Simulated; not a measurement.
## Gap series from Cu(100) / 4.75 Å vacuum / Cu(100)

Aim: how fast does the conductance fall with the vacuum gap, starting from Cu(100) / 4.75 Å vacuum / Cu(100)?

Calculated with an electronic-structure code; plane-wave DFT, LDA, PAW files; density and current solved under bias between two reservoirs (Landauer), atoms on ideal sites; PAW set soft_1.

Most raw output is cut from this account.

## Step 1: The structure

The cell holds 28 atoms: 28 Cu. Cell: a = 2.556 Å, b = 2.556 Å, c = 65.744 Å, α = 90.0°, β = 90.0°, γ = 90.0°. It derives from Cu. Regions: left lead, 14 atoms (14 Cu); right lead, 14 atoms (14 Cu). Vacuum lies along c.

## Step 2: Gap of 4.75 Å

The density is solved on a 8×8 mesh with one point along the slab's normal, since vacuum closes the cell; the transmission takes a finer 16×16 mesh, because tunnelling weighs small parts of the zone. The current is taken at 300 K, and the energy step of 0.036 eV resolves that Fermi function; the density is filled with the wider smearing of 0.1 eV, which the coarser mesh needs. The outer part of each lead acts as a reservoir.

File input.yaml:

```yaml
crystal:
  lattice:
    - [2.5561627297, 0.0, 0.0]
    - [0.0, 2.5561627297, 0.0]
    - [0.0, 0.0, 65.74448]
  atoms:
    - { symbol: Cu, position: [0.0, 0.0, 0.1064728172] }
    - { symbol: Cu, position: [0.5, 0.5, 0.1339653154] }
    - { symbol: Cu, position: [0.0, 0.0, 0.1614578136] }
    - { symbol: Cu, position: [0.5, 0.5, 0.1889503119] }
    - { symbol: Cu, position: [0.0, 0.0, 0.2164428101] }
    - { symbol: Cu, position: [0.5, 0.5, 0.2439353083] }
    - { symbol: Cu, position: [0.0, 0.0, 0.2714278066] }
    - { symbol: Cu, position: [0.5, 0.5, 0.2989203048] }
[... 16 atom lines left out ...]
    - { symbol: Cu, position: [0.5, 0.5, 0.8110496881] }
    - { symbol: Cu, position: [0.0, 0.0, 0.8385421864] }
    - { symbol: Cu, position: [0.5, 0.5, 0.8660346846] }
    - { symbol: Cu, position: [0.0, 0.0, 0.8935271828] }
kpoints:
  mp_grid: { grid: [8, 8, 1] }
hamiltonian:
  xc: lda
  pseudopotentials: { kind: paw, paw: { folder: soft_1 }, xc_functional: pbe }
scf:
  occupations: { method: fermi_dirac, width: 0.1 }
  max_iter: 80
output:
  current_voltage:
    leads: [[6, 8], [20, 22]]
    bias: [0.6]
    kmesh: [16, 16]
    de: 0.036
    electrode_ends: [13, 14]
  write_potential: true
  write_density: true
  volumetric_format: npy
  elf: true
```

Launch:

```sh
dft run input.yaml --threads 4 --pin off --max-ram 15360MiB --backend cpu --events-out ev --progress --plain --runs-dir out
```

Run time: 9.8 min. Hardware: 4 threads of Arm Neoverse V1, shared host; peak memory 5.2 GiB.

Numbers from this step:

| Quantity | Value |
| --- | --- |
| free energy | -183555.7202 eV |
| energy at zero smearing | -183555.5368 eV |
| Fermi energy | 11.14 eV |
| conductance at 0 V | 8.40e13 S/m² |
| conductance at 0 V per cell | 0.07081 G₀ |
| current at 0.6 V | 3.33e-6 A |
| voltage drop at 0.6 V | 0.5780 V |
| cell area | 6.534 Å² |
| I/V at the lowest positive bias, per cell | 0.07169 G₀ |

Cell area 6.534 Å². Current through one cell, I against bias:

| bias (V) | current through one cell, I (μA) |
| --- | --- |
| 0.000 | 0 |
| 0.600 | 3.33 |

Curves for up to five of the biases; the window between the two Fermi levels is ±V/2. The transmission per spin, zone mean by energy, zero at the mean Fermi level; read off at these points:

| energy (eV) | 0 V | 0.6 V |
| --- | --- | --- |
| -0.576 | - | 0.0476 |
| -0.540 | - | 0.0487 |
| -0.504 | - | 0.0498 |
| -0.468 | - | 0.0510 |
| -0.432 | - | 0.0522 |
| -0.396 | - | 0.0535 |
| -0.360 | - | 0.0549 |
| -0.324 | - | 0.0562 |
| -0.288 | 0.0575 | 0.0577 |
| -0.252 | 0.0589 | 0.0592 |
| -0.216 | 0.0605 | 0.0607 |
| -0.180 | 0.0620 | 0.0622 |
| -0.144 | 0.0637 | 0.0635 |
| -0.108 | 0.0654 | 0.0657 |
| -0.072 | 0.0671 | 0.0674 |
| -0.036 | 0.0689 | 0.0692 |
| 0.000 | 0.0708 | 0.0710 |
| 0.036 | 0.0727 | 0.0729 |
| 0.072 | 0.0746 | 0.0749 |
| 0.108 | 0.0766 | 0.0769 |
| 0.144 | 0.0784 | 0.0790 |
| 0.180 | 0.0810 | 0.0811 |
| 0.216 | 0.0831 | 0.0833 |
| 0.252 | 0.0853 | 0.0856 |
| 0.288 | 0.0876 | 0.0879 |
| 0.324 | - | 0.0903 |
| 0.360 | - | 0.0927 |
| 0.396 | - | 0.0952 |
| 0.432 | - | 0.0974 |
| 0.468 | - | 0.0999 |
| 0.504 | - | 0.102 |
| 0.540 | - | 0.104 |
| 0.576 | - | 0.107 |

The open channels of the leads at 0 V, zone mean by energy, zero at the Fermi level:

| energy (eV) | channels left | channels right |
| --- | --- | --- |
| -0.288 | 0.879 | 0.879 |
| -0.252 | 0.863 | 0.863 |
| -0.216 | 0.863 | 0.863 |
| -0.180 | 0.895 | 0.895 |
| -0.144 | 0.895 | 0.895 |
| -0.108 | 0.895 | 0.895 |
| -0.072 | 0.895 | 0.895 |
| -0.036 | 0.895 | 0.895 |
| 0.000 | 0.926 | 0.926 |
| 0.036 | 0.926 | 0.926 |
| 0.072 | 0.926 | 0.926 |
| 0.108 | 0.926 | 0.926 |
| 0.144 | 0.926 | 0.926 |
| 0.180 | 0.926 | 0.926 |
| 0.216 | 0.957 | 0.957 |
| 0.252 | 0.926 | 0.926 |
| 0.288 | 0.926 | 0.926 |

The Hartree potential energy less that at 0 V, planar mean, 0.6 V by z:

z (Å), Hartree potential energy less that at 0 V, planar mean, 0.6 V (eV) and a bar from the least value:
```
      0.0     -0.003 ###############
      2.5      0.133 ######################
      5.0      0.264 ############################
      7.5      0.299 ##############################
     10.0      0.298 ##############################
     12.5      0.296 ##############################
     15.0      0.291 ##############################
     17.5      0.292 ##############################
     20.0      0.289 ##############################
     22.5      0.288 #############################
     25.0      0.291 ##############################
     27.5      0.288 #############################
     30.0      0.284 #############################
     32.5      0.093 ####################
     35.0     -0.288 
     37.5     -0.290 
     40.0     -0.288 #
     42.5     -0.291 
     45.0     -0.287 #
     47.5     -0.289 
     50.0     -0.293 
     52.5     -0.293 
     55.0     -0.297 
     57.5     -0.298 
     60.0     -0.292 
     62.5     -0.179 ######
     65.0     -0.044 #############
```

Electrostatic potential energy in the ca plane at fractional y = 0.000, with atoms of Cu within 0.2 Å of it. With pseudopotentials it is smooth inside the atoms' cores, unlike the true potential.

Values in eV, 5 rows by 16 columns, each cell a mean:
```
-44   5  13 -22 -29  13   9 -42  -6  14  -7 -41  10  16  16  16
 -3  11  12   4   2  12  12  -2   9  12   9  -1  14  16  16  16
 10  12  12  11  11  12  12  10  12  11  12  10  15  16  16  16
-19  10  13  -5  -9  13  11 -17   4  13   3 -16  13  16  16  16
-53   3  14 -29 -37  13   7 -51 -11  14 -12 -49   8  16  16  16
```
Columns run along c (16.0 Å, from fractional 0.73 to 0.97 of the cell; values clipped at the 3rd and 97th percentile), rows up along a (2.6 Å). Atoms in or near the plane, at fractional coordinates: Cu at (0.73, 0.00), Cu at (0.78, 0.00), Cu at (0.84, 0.00), Cu at (0.89, 0.00).

Valence density in the ca plane at fractional y = 0.000, with atoms of Cu within 0.2 Å of it. It is the smooth field of the valence electrons, not physical close to the nuclei.

Ten steps, logarithmic in the rise over the least value, from '0' (0 e/Å³) to '9' (54 e/Å³), each cell a mean:
```
88520000148851000014885100001488510000000000
45310000024531000012452100001245200000000000
11100000011110000001111000000111100000000000
00000000000000000000000000000000000000000000
11000000001100000000110000000011000000000000
33210000013321000001331000000133100000000000
77510000137741000013774100001477410000000000
99620000149962000015995200001599510000000000
```
Columns run along c (16.0 Å, from fractional 0.73 to 0.97 of the cell), rows up along a (2.6 Å). Atoms in or near the plane, at fractional coordinates: Cu at (0.73, 0.00), Cu at (0.78, 0.00), Cu at (0.84, 0.00), Cu at (0.89, 0.00).

ELF in the ca plane at fractional y = 0.000, with atoms of Cu within 0.2 Å of it. It is the smooth field of the valence electrons, not physical close to the nuclei.

Values, 5 rows by 16 columns, each cell a mean:
```
0.29 0.19 0.23 0.21 0.24 0.22 0.20 0.28 0.18 0.22 0.18 0.28 0.14 0.06 0.01 0.00
0.17 0.24 0.24 0.20 0.19 0.25 0.24 0.17 0.22 0.23 0.22 0.17 0.16 0.05 0.00 0.00
0.21 0.27 0.24 0.24 0.23 0.25 0.26 0.21 0.26 0.23 0.25 0.21 0.19 0.05 0.00 0.00
0.17 0.22 0.24 0.18 0.17 0.24 0.23 0.17 0.20 0.23 0.19 0.17 0.15 0.05 0.01 0.00
0.44 0.19 0.22 0.27 0.33 0.21 0.19 0.43 0.18 0.22 0.18 0.42 0.14 0.06 0.01 0.00
```
Columns run along c (16.0 Å, from fractional 0.73 to 0.97 of the cell), rows up along a (2.6 Å). Atoms in or near the plane, at fractional coordinates: Cu at (0.73, 0.00), Cu at (0.78, 0.00), Cu at (0.84, 0.00), Cu at (0.89, 0.00).

I/V at 0.6 V is 0.07169 G0 per cell.

By hand: at 0.6 V the transmission averages 0.0717 per spin between −V/2 and V/2, so I ≈ G0 T V = 7.748×10⁻⁵ S × 0.0717 × 0.6 V = 3.3e-6 A, against 3.3e-6 A from the program's sum.

## Step 3: Gap of 6.5 Å, plane to plane

The gap changes to 6.5 Å.

The cell differs from the one that the last finished run ended in (c 65.744 → 67.494 Å).

File input.yaml:

```yaml
crystal:
  lattice:
    - [2.5561627297, 0.0, 0.0]
    - [0.0, 2.5561627297, 0.0]
    - [0.0, 0.0, 67.49448]
  atoms:
    - { symbol: Cu, position: [0.0, 0.0, 0.1037121851] }
    - { symbol: Cu, position: [0.5, 0.5, 0.1304918565] }
    - { symbol: Cu, position: [0.0, 0.0, 0.157271528] }
    - { symbol: Cu, position: [0.5, 0.5, 0.1840511994] }
    - { symbol: Cu, position: [0.0, 0.0, 0.2108308709] }
    - { symbol: Cu, position: [0.5, 0.5, 0.2376105424] }
    - { symbol: Cu, position: [0.0, 0.0, 0.2643902138] }
    - { symbol: Cu, position: [0.5, 0.5, 0.2911698853] }
[... 16 atom lines left out ...]
    - { symbol: Cu, position: [0.5, 0.5, 0.8159488006] }
    - { symbol: Cu, position: [0.0, 0.0, 0.842728472] }
    - { symbol: Cu, position: [0.5, 0.5, 0.8695081435] }
    - { symbol: Cu, position: [0.0, 0.0, 0.8962878149] }
kpoints:
  mp_grid: { grid: [8, 8, 1] }
hamiltonian:
  xc: lda
  pseudopotentials: { kind: paw, paw: { folder: soft_1 }, xc_functional: pbe }
scf:
  occupations: { method: fermi_dirac, width: 0.1 }
  max_iter: 80
output:
  current_voltage:
    leads: [[6, 8], [20, 22]]
    bias: [0.6]
    kmesh: [16, 16]
    de: 0.036
    electrode_ends: [13, 14]
  write_potential: true
  write_density: true
  volumetric_format: npy
```

Elapsed: 9.9 min, on 4 threads; peak memory 4.7 GiB; 38 min of CPU time.

Numbers from this step:

```yaml
free_energy: -183555.6815 eV
energy_at_zero_smearing: -183555.4985 eV
fermi_energy: 10.73 eV
conductance_at_0_v: 3.08e12 S/m²
conductance_at_0_v_per_cell: 0.002598 G₀
current_at_0p6_v: 1.26e-7 A
voltage_drop_at_0p6_v: 0.5982 V
i_v_at_the_lowest_positive_bias_per_cell: 0.002718 G₀
```

Cell area 6.534 Å². Current through one cell, I against bias:

| bias (V) | current through one cell, I (nA) |
| --- | --- |
| 0.000 | 0 |
| 0.600 | 126 |

I/V at 0.6 V is 0.002718 G0 per cell, against 0.07169 at 4.75 Å.

## Step 4: The sweep at 3.25 Å, gap 3.25 A, plane to plane

The gap changes to 3.25 Å.

The cell differs from the one that the last finished run ended in (c 67.494 → 64.244 Å).

File input.yaml:

```yaml
crystal:
  lattice:
    - [2.5561627297, 0.0, 0.0]
    - [0.0, 2.5561627297, 0.0]
    - [0.0, 0.0, 64.24448]
  atoms:
    - { symbol: Cu, position: [0.0, 0.0, 0.1089587775] }
    - { symbol: Cu, position: [0.5, 0.5, 0.1370931791] }
    - { symbol: Cu, position: [0.0, 0.0, 0.1652275806] }
    - { symbol: Cu, position: [0.5, 0.5, 0.1933619822] }
    - { symbol: Cu, position: [0.0, 0.0, 0.2214963838] }
    - { symbol: Cu, position: [0.5, 0.5, 0.2496307854] }
    - { symbol: Cu, position: [0.0, 0.0, 0.277765187] }
    - { symbol: Cu, position: [0.5, 0.5, 0.3058995886] }
[... 16 atom lines left out ...]
    - { symbol: Cu, position: [0.5, 0.5, 0.8066380178] }
    - { symbol: Cu, position: [0.0, 0.0, 0.8347724194] }
    - { symbol: Cu, position: [0.5, 0.5, 0.8629068209] }
    - { symbol: Cu, position: [0.0, 0.0, 0.8910412225] }
kpoints:
  mp_grid: { grid: [8, 8, 1] }
hamiltonian:
  xc: lda
  pseudopotentials: { kind: paw, paw: { folder: soft_1 }, xc_functional: pbe }
scf:
  occupations: { method: fermi_dirac, width: 0.1 }
  max_iter: 80
output:
  current_voltage:
    leads: [[6, 8], [20, 22]]
    bias: [0.6]
    kmesh: [16, 16]
    de: 0.036
    electrode_ends: [13, 14]
  write_potential: true
  write_density: true
  volumetric_format: npy
```

The job ended after 9.7 min (4 threads; peak memory 4.5 GiB; 37 min of CPU time).

This step gave:

| Property | Result |
| --- | --- |
| free energy | -183556.0741 eV |
| energy at zero smearing | -183555.8929 eV |
| Fermi energy | 11.50 eV |
| conductance at 0 V | 5.78e14 S/m² |
| conductance at 0 V per cell | 0.4873 G₀ |
| current at 0.6 V | 2.23e-5 A |
| voltage drop at 0.6 V | 0.4479 V |
| I/V at the lowest positive bias, per cell | 0.4804 G₀ |

Cell area 6.534 Å². The current through one cell, I by bias:

| bias (V) | current through one cell, I (μA) |
| --- | --- |
| 0.000 | 0 |
| 0.600 | 22.3 |

I/V at 0.6 V is 0.4804 G0 per cell, against 0.002718 at 6.5 Å.

By hand for the two widest gaps: β = ln(0.0717/0.00272) / (6.5 − 4.75) Å = 1.87 Å⁻¹, and ħ²β²/8m = 0.9525 eV Å² × β² = 3.33 eV.

## Step 5: Cost and result by level

Times are for 4 threads of Arm Neoverse V1, shared host. The runs compared:

| no. | gap (A, plane to plane) | I/V at the lowest positive bias, per cell (G₀) | current at 0.6 V (A) | time | memory (GiB) |
| --- | --- | --- | --- | --- | --- |
| 1 | 3.25 | 0.4804 | 2.23e-5 | 9.7 min | 4.5 |
| 2 | 4.75 | 0.07169 | 3.33e-6 | 9.8 min | 5.2 |
| 3 | 6.5 | 0.002718 | 1.26e-7 | 9.9 min | 4.7 |

The runs together. Transmission per spin at 0 V, zone mean against energy, zero at the Fermi level:

| energy (eV) | 3.25 | 4.75 | 6.5 |
| --- | --- | --- | --- |
| -0.288 | 0.462 | 0.0575 | 0.00174 |
| -0.252 | 0.465 | 0.0589 | 0.00183 |
| -0.216 | 0.467 | 0.0605 | 0.00192 |
| -0.180 | 0.470 | 0.0620 | 0.00201 |
| -0.144 | 0.474 | 0.0637 | 0.00212 |
| -0.108 | 0.478 | 0.0654 | 0.00222 |
| -0.072 | 0.481 | 0.0671 | 0.00234 |
| -0.036 | 0.483 | 0.0689 | 0.00246 |
| 0.000 | 0.488 | 0.0708 | 0.00259 |
| 0.036 | 0.491 | 0.0727 | 0.00273 |
| 0.072 | 0.494 | 0.0746 | 0.00288 |
| 0.108 | 0.498 | 0.0766 | 0.00303 |
| 0.144 | 0.497 | 0.0784 | 0.00319 |
| 0.180 | 0.506 | 0.0810 | 0.00337 |
| 0.216 | 0.507 | 0.0831 | 0.00356 |
| 0.252 | 0.510 | 0.0853 | 0.00376 |
| 0.288 | 0.513 | 0.0876 | 0.00397 |

## Step 6: Outcome

* I/V at 0.6 V, gap 3.25 Å: 0.4804 G0 per cell
* I/V at 0.6 V, gap 4.75 Å: 0.07169 G0 per cell
* I/V at 0.6 V, gap 6.5 Å: 0.002718 G0 per cell
* decay constant β over all gaps: 1.60 Å⁻¹
* decay constant β between the two widest gaps: 1.87 Å⁻¹
* apparent barrier ħ²β²/8m from the widest gaps: 3.33 eV

**Reading.** Between the two widest gaps the current (at 0.6 V) falls by a factor of 6.5 per ångström (β = 1.9 Å⁻¹), an apparent barrier of 3.3 eV. The gaps are counted from plane to plane of nuclei. Over all gaps β is 1.6 Å⁻¹, lower, since the current saturates towards contact (0.48 G0 per cell at 3.25 Å). An apparent barrier under the work function is expected while the two surface potentials overlap. At 0.6 V the share of the bias that falls between the cuts in the two leads rises from 75 % at 3.25 Å to 99.7 % at 6.5 Å. On every other k-point the current at 3.25 Å differs by up to 4.3 % (at 0.6 V), a sign, though no proof, that the mesh serves.

[Logs are printed without paths, hosts, clocks, repeated set-up lines and the standing remarks that a program may print on its own settings, such as how far it seeks lower states.]

[Hosts, paths, dates, database ids (printed as entryN), source tags and the programs' standing remarks are cut or masked in the printed files.]
